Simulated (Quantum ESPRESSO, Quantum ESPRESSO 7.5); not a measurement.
# 1T-PdTe2, 1 layer: vacuum convergence

Which setting serves for 1T-PdTe2, 1 layer? The runs below step through one kind of setting.

Program: Quantum ESPRESSO 7.5. Level of theory: plane-wave DFT, PBE, SG15 norm-conserving pseudopotentials. Results are calculated unless marked as measured.

### Step 1. Set-up

The cell holds 3 atoms: 2 Te and 1 Pd. Cell: a = 4.030 Å, b = 4.030 Å, c = 26.541 Å, α = 90.0°, β = 90.0°, γ = 120.0°. It derives from PdTe2. Vacuum lies along c.

### Step 2. SCF with pw.x: 24 Å of vacuum

The first run is the reference of the series.

Contents of c0.in:

```
&control
  prefix = 'c0'
  outdir = './out'
  pseudo_dir = './pseudo'
  calculation = 'scf'
  tprnfor = .true.
/
&system
  ibrav = 0
  nat = 3
  ntyp = 2
  ecutwfc = 60
  ecutrho = 240
  occupations = 'smearing'
  smearing = 'fd'
  degauss = 0.004
/
&electrons
  conv_thr = 1e-07
  mixing_beta = 0.4
  electron_maxstep = 120
  mixing_mode = 'local-TF'
/
ATOMIC_SPECIES
  Te  127.6000  Te_ONCV_PBE-1.2.upf
  Pd  106.4200  Pd_ONCV_PBE-1.2.upf
CELL_PARAMETERS angstrom
  4.03000000000000 0.00000000000000 0.00000000000000
  -2.01500000000000 3.49008237725129 0.00000000000000
  0.00000000000000 0.00000000000000 26.54099796667897
ATOMIC_POSITIONS crystal
  Te  0.666666666667 0.333333333333 0.452130700400
  Pd  0.000000000000 0.000000000000 0.500000000000
  Te  0.333333333333 0.666666666667 0.547869299600
K_POINTS automatic
  6 6 1 0 0 0
```

On the command line:

```sh
> OMP_NUM_THREADS=1 mpirun -n 4 pw.x -nk 2 -in c0.in > c0.out
```

What it wrote:

```text
Program PWSCF v.7.5 starts
[citation notice left out]

     Parallel version (MPI & OpenMP), running on       4 processor cores
     Number of MPI processes:                 4
     Threads/MPI process:                     1

     MPI processes distributed on     1 nodes
[...]
Current dimensions of program PWSCF are:
     Max number of different atomic species (ntypx) = 10
     Max number of k-points (npk) =  40000
     Max angular momentum in pseudopotentials (lmaxx) =  4
     Message from routine setup:
     using ibrav=0 with symmetry is DISCOURAGED, use correct ibrav instead

     K-points division:     npool     =       2
     R & G space division:  proc/nbgrp/npool/nimage =       2
     Subspace diagonalization in iterative solution of the eigenvalue problem:
     a serial algorithm will be used

     Parallelization info
     --------------------
     sticks:   dense  smooth     PW     G-vecs:    dense   smooth      PW
     Min         477     477    135                79115    79115   12099
     Max         478     478    136                79142    79142   12112
     Sum         955     955    271               158257   158257   24211

     Using Slab Decomposition

     bravais-lattice index     =            0
     lattice parameter (alat)  =       7.6156  a.u.
     unit-cell volume          =    2519.1532 (a.u.)^3
     number of atoms/cell      =            3
     number of atomic types    =            2
     number of electrons       =        50.00
     number of Kohn-Sham states=           30
     kinetic-energy cutoff     =      60.0000  Ry
     charge density cutoff     =     240.0000  Ry
     scf convergence threshold =      1.0E-07
     mixing beta               =       0.4000
     number of iterations used =            8  local-TF  mixing
     Exchange-correlation= PBE
                           (   1   4   3   4   0   0   0)

     celldm(1)=   7.615596  celldm(2)=   0.000000  celldm(3)=   0.000000
     celldm(4)=   0.000000  celldm(5)=   0.000000  celldm(6)=   0.000000

     crystal axes: (cart. coord. in units of alat)
               a(1) = (   1.000000   0.000000   0.000000 )
               a(2) = (  -0.500000   0.866025   0.000000 )
               a(3) = (   0.000000   0.000000   6.585856 )

     reciprocal axes: (cart. coord. in units 2 pi/alat)
               b(1) = (  1.000000  0.577350 -0.000000 )
               b(2) = (  0.000000  1.154701  0.000000 )
               b(3) = (  0.000000 -0.000000  0.151841 )

     PseudoPot. # 1 for Te read from file:
     ./pseudo/Te_ONCV_PBE-1.2.upf
     Pseudo is Norm-conserving, Zval = 16.0
     Generated using ONCVPSP code by D. R. Hamann
     Using radial grid of  602 points,  6 beta functions with:
                l(1) =   0
                l(2) =   0
                l(3) =   1
                l(4) =   1
                l(5) =   2
                l(6) =   2

     PseudoPot. # 2 for Pd read from file:
     ./pseudo/Pd_ONCV_PBE-1.2.upf
     Pseudo is Norm-conserving, Zval = 18.0
     Generated using ONCVPSP code by D. R. Hamann
     Using radial grid of  602 points,  6 beta functions with:
                l(1) =   0
                l(2) =   0
                l(3) =   1
                l(4) =   1
                l(5) =   2
                l(6) =   2

     atomic species   valence    mass     pseudopotential
     Te               16.00   127.60000     Te( 1.00)
     Pd               18.00   106.42000     Pd( 1.00)

     12 Sym. Ops., with inversion, found

   Cartesian axes

     site n.     atom                  positions (alat units)
         1        Te     tau(   1) = (   0.5000000   0.2886751   2.9776675  )
         2        Pd     tau(   2) = (   0.0000000   0.0000000   3.2929278  )
         3        Te     tau(   3) = (  -0.0000000   0.5773503   3.6081881  )

     number of k points=     7  Fermi-Dirac smearing, width (Ry)=  0.0040
                       cart. coord. in units 2pi/alat
        k(    1) = (   0.0000000   0.0000000   0.0000000), wk =   0.0555556
        k(    2) = (   0.0000000   0.1924501   0.0000000), wk =   0.3333333
        k(    3) = (   0.0000000   0.3849002   0.0000000), wk =   0.3333333
        k(    4) = (   0.0000000  -0.5773503   0.0000000), wk =   0.1666667
        k(    5) = (   0.1666667   0.2886751   0.0000000), wk =   0.3333333
        k(    6) = (   0.1666667   0.4811252   0.0000000), wk =   0.6666667
        k(    7) = (   0.3333333   0.5773503   0.0000000), wk =   0.1111111

     Dense  grid:   158257 G-vectors     FFT dimensions: (  40,  40, 250)

     Estimated max dynamical RAM per process >     116.42 MB

     Estimated total dynamical RAM >     427.06 MB

     Initial potential from superposition of free atoms

     starting charge      49.8776, renormalised to      50.0000

     negative rho (up, down):  3.994E-04 0.000E+00
     Starting wfcs are random

     total cpu time spent up to now is        0.9 secs

     per-process dynamical memory:    66.9 Mb

     Self-consistent Calculation

     iteration #  1     ecut=    60.00 Ry     beta= 0.40
     Davidson diagonalization with overlap
     ethr =  1.00E-02,  avg # of iterations = 12.1

     Threshold (ethr) on eigenvalues was too large:
     Diagonalizing with lowered threshold

     Davidson diagonalization with overlap
     ethr =  6.56E-04,  avg # of iterations =  1.9

     negative rho (up, down):  2.831E-08 0.000E+00

     total cpu time spent up to now is       10.4 secs

     total energy              =    -603.00390059 Ry
     estimated scf accuracy    <       0.33508743 Ry

     iteration #  2     ecut=    60.00 Ry     beta= 0.40
[...]
negative rho (up, down):  1.601E-08 0.000E+00

[...]
total energy              =    -602.97711754 Ry
     estimated scf accuracy    <       0.11126922 Ry

     iteration #  3     ecut=    60.00 Ry     beta= 0.40
[...]
negative rho (up, down):  1.211E-08 0.000E+00

[...]
total energy              =    -602.98935256 Ry
     estimated scf accuracy    <       0.00973529 Ry

     iteration #  4     ecut=    60.00 Ry     beta= 0.40
[...]
total energy              =    -602.98904658 Ry
     estimated scf accuracy    <       0.02158411 Ry

     iteration #  5     ecut=    60.00 Ry     beta= 0.40
[...]
total energy              =    -602.99149409 Ry
     estimated scf accuracy    <       0.00043895 Ry

     iteration #  6     ecut=    60.00 Ry     beta= 0.40
[...]
total energy              =    -602.99154529 Ry
     estimated scf accuracy    <       0.00014495 Ry

     iteration #  7     ecut=    60.00 Ry     beta= 0.40
[...]
total energy              =    -602.99151966 Ry
     estimated scf accuracy    <       0.00008343 Ry

     iteration #  8     ecut=    60.00 Ry     beta= 0.40
[...]
total energy              =    -602.99153527 Ry
     estimated scf accuracy    <       0.00003427 Ry

     iteration #  9     ecut=    60.00 Ry     beta= 0.40
[...]
negative rho (up, down):  1.912E-04 0.000E+00

[...]
total energy              =    -602.99153985 Ry
     estimated scf accuracy    <       0.00001642 Ry

     iteration # 10     ecut=    60.00 Ry     beta= 0.40
[...]
negative rho (up, down):  3.565E-04 0.000E+00

[...]
total energy              =    -602.99155121 Ry
     estimated scf accuracy    <       0.00001152 Ry

     iteration # 11     ecut=    60.00 Ry     beta= 0.40
[...]
negative rho (up, down):  1.424E-04 0.000E+00

[...]
total energy              =    -602.99155369 Ry
     estimated scf accuracy    <       0.00000200 Ry

     iteration # 12     ecut=    60.00 Ry     beta= 0.40
[...]
negative rho (up, down):  1.593E-05 0.000E+00

[...]
total energy              =    -602.99155533 Ry
     estimated scf accuracy    <       0.00000073 Ry

     iteration # 13     ecut=    60.00 Ry     beta= 0.40
[...]
negative rho (up, down):  6.836E-06 0.000E+00

[...]
total energy              =    -602.99155534 Ry
     estimated scf accuracy    <       0.00000015 Ry

     iteration # 14     ecut=    60.00 Ry     beta= 0.40
[...]
End of self-consistent calculation

          k = 0.0000 0.0000 0.0000 ( 19839 PWs)   bands (ev):

   -86.5937 -52.3659 -52.3659 -52.2058 -38.1777 -38.1777 -38.1763 -38.1763
   -38.1557 -38.1557 -38.1386 -38.1386 -38.1375 -38.1348 -14.0876 -11.8585
    -6.4389  -6.4389  -6.0760  -4.7340  -4.7340  -2.9036  -1.6155  -1.1898
    -1.1898   0.6226   0.6226   2.7912   2.8885   3.6414

          k = 0.0000 0.1925 0.0000 ( 19838 PWs)   bands (ev):

   -86.5936 -52.3666 -52.3661 -52.2057 -38.1773 -38.1770 -38.1768 -38.1757
   -38.1554 -38.1546 -38.1411 -38.1387 -38.1367 -38.1337 -13.8153 -11.8798
    -6.4549  -6.2959  -5.8655  -4.9317  -4.8277  -3.2876  -2.2289  -1.6874
    -1.1724  -0.5131   0.5328   3.2847   3.3601   3.8222

          k = 0.0000 0.3849 0.0000 ( 19782 PWs)   bands (ev):

   -86.5936 -52.3680 -52.3665 -52.2056 -38.1789 -38.1755 -38.1750 -38.1745
   -38.1548 -38.1536 -38.1446 -38.1389 -38.1348 -38.1325 -13.1145 -11.9954
    -6.5374  -6.0131  -5.7147  -5.1772  -4.8391  -3.9442  -3.4001  -2.7955
    -1.9498  -0.2862   0.5772   2.8243   3.9602   4.4023

          k = 0.0000-0.5774 0.0000 ( 19778 PWs)   bands (ev):

   -86.5936 -52.3686 -52.3667 -52.2056 -38.1797 -38.1745 -38.1744 -38.1736
   -38.1545 -38.1541 -38.1454 -38.1389 -38.1336 -38.1323 -12.4512 -12.2967
    -7.0360  -5.9135  -5.2057  -5.1380  -4.5609  -4.4389  -3.7666  -3.5433
    -2.5582   0.0904   0.6254   2.6045   4.0600   5.0515

          k = 0.1667 0.2887 0.0000 ( 19789 PWs)   bands (ev):

   -86.5936 -52.3675 -52.3665 -52.2057 -38.1781 -38.1761 -38.1756 -38.1747
   -38.1558 -38.1527 -38.1442 -38.1387 -38.1353 -38.1327 -13.3270 -11.9409
    -6.3687  -6.1296  -5.6531  -5.0788  -5.0656  -3.9798  -2.8744  -2.8497
    -1.2614  -0.3217  -0.1499   3.8154   3.9231   4.4512

          k = 0.1667 0.4811 0.0000 ( 19744 PWs)   bands (ev):

   -86.5936 -52.3683 -52.3670 -52.2056 -38.1787 -38.1755 -38.1745 -38.1732
   -38.1569 -38.1515 -38.1465 -38.1385 -38.1336 -38.1322 -12.6190 -12.1170
    -6.6517  -6.0960  -5.5108  -5.0424  -4.8618  -4.4678  -3.8978  -3.2137
    -2.3315  -0.2881   0.1524   3.6268   4.6642   5.0846

[...]
the Fermi energy is    -0.8351 ev

!    total energy              =    -602.99155537 Ry
     estimated scf accuracy    <          7.3E-09 Ry
     smearing contrib. (-TS)   =      -0.00005726 Ry
     internal energy E=F+TS    =    -602.99149812 Ry

     The total energy is F=E-TS. E is the sum of the following terms:
     one-electron contribution =   -4067.80461678 Ry
     hartree contribution      =    2023.46998167 Ry
     xc contribution           =     -61.91126228 Ry
     ewald contribution        =    1503.25439928 Ry

     convergence has been achieved in  14 iterations

     Forces acting on atoms (cartesian axes, Ry/au):

     atom    1 type  1   force =    -0.00000000   -0.00000000   -0.03969608
     atom    2 type  2   force =     0.00000000    0.00000000    0.00000000
     atom    3 type  1   force =     0.00000000    0.00000000    0.03969608

     Total force =     0.056139     Total SCF correction =     0.000352

[...]
=------------------------------------------------------------------------------=
   JOB DONE.
=------------------------------------------------------------------------------=
```

Run time: 44 s. Hardware: 4 MPI ranks of Arm Neoverse V1, shared host; peak memory 0.53 GiB.

Numbers from this step:

- free energy: -8204.1181 eV
- energy at zero smearing: -8204.1177 eV
- Fermi energy: -0.8351 eV
- valence top, on the run's zero: -1.172 eV
- conduction bottom, on the run's zero: -0.5131 eV
- gap by band count: 0.6593 eV

The program's own clock; routines nest. Time by routine:

| routine | wall time (s) | calls |
| --- | --- | --- |
| PWSCF | 42.97 | 1 |
| electrons | 41.87 | 1 |
| c_bands | 29.86 | 15 |
| cegterg | 28.7 | 60 |
| h_psi | 23.84 | 357 |
| fftw | 23.02 | 12346 |
| vloc_psi | 21.29 | 357 |
| mix_rho | 6.91 | 15 |
| ffts | 4.3 | 1486 |
| sum_band | 4.08 | 15 |
| calbec | 1.34 | 373 |
| add_vuspsi | 1.24 | 357 |
| h_psi:calbec | 1.23 | 357 |
| v_of_rho | 0.89 | 15 |

The run needed 14 iterations to bring the estimated error under 1e-07 Ry; the largest force on any atom, held or free, is 1.02 eV/Å.

### Step 3. Electrostatic potential

plot_num = 11 writes the bare and Hartree potential. It leaves out exchange and correlation, which fade slowly, so it flattens close to the surface.

Contents of c0.pot.in:

```
&inputpp
  prefix = 'c0'
  outdir = './out'
  filplot = 'c0.pot.dat'
  plot_num = 11
/
```

On the command line:

```sh
> OMP_NUM_THREADS=1 mpirun -n 4 pp.x -in c0.pot.in > c0.pot.out
```

What it wrote:

```text
[banner, memory and clock lines left out]
Program POST-PROC v.7.5 starts

          URL

     ./out/c0.save/

     IMPORTANT: XC functional enforced from input :
     Exchange-correlation= PBE
                           (   1   4   3   4   0   0   0)
     Any further DFT definition will be discarded
     Please, verify this is what you really want

     Calling punch_plot, plot_num =  11
     Writing data to file  c0.pot.dat
     Message from routine chdens:
     namelist plot not found or invalid, exiting
```

Run time: 0.9 s. Hardware: 4 MPI ranks; peak memory 0.09 GiB.

Numbers from this step:

* potential in the middle of the vacuum, over the valence top: 4.786 eV

Electrostatic potential energy of an electron; zero at the highest filled level of the SCF mesh. Potential energy, planar mean against z:

| z (Å) | potential energy, planar mean (eV) |
| --- | --- |
| 0 | 4.79 |
| 1 | 4.79 |
| 2 | 4.79 |
| 3 | 4.79 |
| 4 | 4.79 |
| 5 | 4.79 |
| 6 | 4.79 |
| 7 | 4.79 |
| 8 | 4.78 |
| 9 | 4.77 |
| 10 | 4.55 |
| 11 | 1.47 |
| 12 | -12.8 |
| 13 | -13.2 |
| 14 | -8.53 |
| 15 | -6.27 |
| 16 | 3.81 |
| 17 | 4.71 |
| 18 | 4.78 |
| 19 | 4.79 |
| 20 | 4.79 |
| 21 | 4.79 |
| 22 | 4.79 |
| 23 | 4.79 |
| 24 | 4.79 |
| 25 | 4.79 |
| 26 | 4.79 |

Inside the slab this potential holds the local part of the pseudopotentials, which can be repulsive at the nuclei; only its value in the vacuum has a meaning of its own.

### Step 4. Self-consistent run: 18 Å of vacuum

c2.in is the input of step 2 with these lines changed:

```diff
@@ -1,3 +1,3 @@
 &control
-  prefix = 'c0'
+  prefix = 'c2'
   outdir = './out'
@@ -29,7 +29,7 @@
   -2.01500000000000 3.49008237725129 0.00000000000000
-  0.00000000000000 0.00000000000000 26.54099796667897
+  0.00000000000000 0.00000000000000 20.54099796667897
 ATOMIC_POSITIONS crystal
-  Te  0.666666666667 0.333333333333 0.452130700400
+  Te  0.666666666667 0.333333333333 0.438148137427
   Pd  0.000000000000 0.000000000000 0.500000000000
-  Te  0.333333333333 0.666666666667 0.547869299600
+  Te  0.333333333333 0.666666666667 0.561851862573
 K_POINTS automatic
```

On the command line:

```sh
> OMP_NUM_THREADS=1 mpirun -n 4 pw.x -nk 2 -in c2.in > c2.out
```

What it wrote:

```text
[banner, memory and clock lines left out]
Program PWSCF v.7.5 starts
[...]
Message from routine setup:
[...]
number of electrons       =        50.00
     number of Kohn-Sham states=           30
     kinetic-energy cutoff     =      60.0000  Ry
     charge density cutoff     =     240.0000  Ry
[...]
number of k points=     7  Fermi-Dirac smearing, width (Ry)=  0.0040
[...]
Dense  grid:   122405 G-vectors     FFT dimensions: (  40,  40, 192)
[...]
negative rho (up, down):  3.765E-04 0.000E+00
     Starting wfcs are random
[...]
negative rho (up, down):  1.706E-08 0.000E+00
[...]
estimated scf accuracy    <       0.33467572 Ry
[...]
estimated scf accuracy    <       0.10645275 Ry
[...]
estimated scf accuracy    <       0.00967770 Ry
[...]
estimated scf accuracy    <       0.02124154 Ry
[...]
estimated scf accuracy    <       0.00054749 Ry
[...]
estimated scf accuracy    <       0.00015063 Ry
[...]
estimated scf accuracy    <       0.00007993 Ry
[...]
estimated scf accuracy    <       0.00002210 Ry
[...]
estimated scf accuracy    <       0.00001749 Ry
[...]
negative rho (up, down):  1.819E-05 0.000E+00
[...]
estimated scf accuracy    <       0.00000347 Ry
[...]
negative rho (up, down):  3.228E-07 0.000E+00
[...]
estimated scf accuracy    <       0.00000024 Ry
[...]
the Fermi energy is     0.2206 ev
!    total energy              =    -602.99154638 Ry
     estimated scf accuracy    <       0.00000003 Ry
     smearing contrib. (-TS)   =      -0.00005727 Ry
     internal energy E=F+TS    =    -602.99148911 Ry
[...]
one-electron contribution =   -2916.58243981 Ry
     hartree contribution      =    1449.79971395 Ry
     xc contribution           =     -61.91147094 Ry
     ewald contribution        =     925.70270768 Ry
     convergence has been achieved in  12 iterations
[...]
Total force =     0.056531     Total SCF correction =     0.000194
[...]
```

Elapsed: 28 s, on 4 MPI ranks; peak memory 0.44 GiB; 1.9 min of CPU time.

Read from the output:

| Item | Value |
| --- | --- |
| free energy | -8204.1179 eV |
| energy at zero smearing | -8204.1175 eV |
| Fermi energy | 0.2206 eV |
| valence top, on the run's zero | -0.1167 eV |
| conduction bottom, on the run's zero | 0.5427 eV |

The program's own clock; routines nest. Time by routine:

| routine | wall time (s) | calls |
| --- | --- | --- |
| PWSCF | 27.48 | 1 |
| electrons | 26.62 | 1 |
| c_bands | 19.67 | 13 |
| cegterg | 18.79 | 52 |
| h_psi | 15.52 | 284 |
| fftw | 14.92 | 10962 |
| vloc_psi | 13.79 | 284 |
| mix_rho | 3.69 | 13 |
| sum_band | 2.59 | 13 |
| ffts | 2.2 | 1122 |
| calbec | 0.91 | 300 |
| h_psi:calbec | 0.83 | 284 |
| add_vuspsi | 0.83 | 284 |
| init_run | 0.68 | 1 |

### Step 5. Potential by pp.x

Contents of c2.pot.in:

```
&inputpp
  prefix = 'c2'
  outdir = './out'
  filplot = 'c2.pot.dat'
  plot_num = 11
/
```

On the command line:

```sh
> OMP_NUM_THREADS=1 mpirun -n 4 pp.x -in c2.pot.in > c2.pot.out
```

Wall time 0.82 s (4 MPI ranks); peak memory 0.12 GiB.

Counted from each run's own zero (the valence top), the vacuum level differs from the first run's by -0 meV.

(Part 1 of 2 ends here.)

[Logs are printed without paths, hosts, clocks, repeated set-up lines and the standing remarks that a program may print on its own settings, such as how far it seeks lower states.]

[Hosts, paths, dates, database ids (printed as entryN), source tags and the programs' standing remarks are cut or masked in the printed files.]

[Maps of the electrostatic potential energy from the unnamed code leave out the sawtooth potential of an applied field or a dipole correction, so their vacuum need not be flat; planar profiles and work functions include it.]
